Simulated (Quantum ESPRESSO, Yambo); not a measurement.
MoSe2 (2H monolayer), treated twice.

The cell holds 3 atoms: 1 Mo and 2 Se. Cell: a = 3.321 Å, b = 3.321 Å, c = 16.000 Å, α = 90.0°, β = 90.0°, γ = 120.0°. Vacuum lies along c.

```xyz
3
Lattice="3.3212 0.0000 0.0000 -1.6606 2.8762 0.0000 0.0000 0.0000 16.0000" Properties=species:S:1:pos:R:3
Mo    0.0000    1.9175    8.0000
Se    1.6606    0.9587    9.6691
Se    1.6606    0.9587    6.3309
```

The structure was relaxed with PBE. The runs that relaxed it are not among those shown.

The first (Yambo, G0W0 on PBE, norm-conserving files, 9×9×1 mesh, 125 bands, screening to 108.8 eV, Godby-Needs plasmon pole) moved the gap on the mesh from 1.45 eV to 2.28 eV.

What gap does the second give (Yambo, one-shot Hartree-Fock on PBE, norm-conserving files, 9×9×1 mesh, 125 bands, static)?

5.87 eV, that is +3.59 eV from the first. Without screening, exchange opens the gap far too much.

The many-body steps are scalar-relativistic: spin-orbit coupling is not in them.

Wall times in the study that this comes from, which may hold more runs than are used here (MoSe2, 3 atoms, cutoff 104 Ry), all on 8 MPI ranks of Arm Neoverse V2, shared host:

| program | run | level | k-mesh | bands | screening cutoff | frequencies | wall time |
| --- | --- | --- | --- | --- | --- | --- | --- |
| Quantum ESPRESSO's pw.x | SCF | PBE | 12×12×1 | – | – | – | 39 s |
| Quantum ESPRESSO's pw.x | states at fixed density | PBE | 9×9×1 | 234 | – | – | 72 s |

Each time is that of one step. Some steps read the files of earlier runs, which need not all be listed here.

[Paths, hosts, dates, memory and timing lines, banners, echoed tables and standing remarks are left out of the program output.]

[Logs are printed without paths, hosts, clocks, repeated set-up lines and the standing remarks that a program may print on its own settings, such as how far it seeks lower states.]

[Runs of the session that timed out or met a known fault of the program may be left out.]

[Hosts, paths, dates, database ids (printed as entryN), source tags and the programs' standing remarks are cut or masked in the printed files.]

[This study's Quantum ESPRESSO runs used version 7.5.]
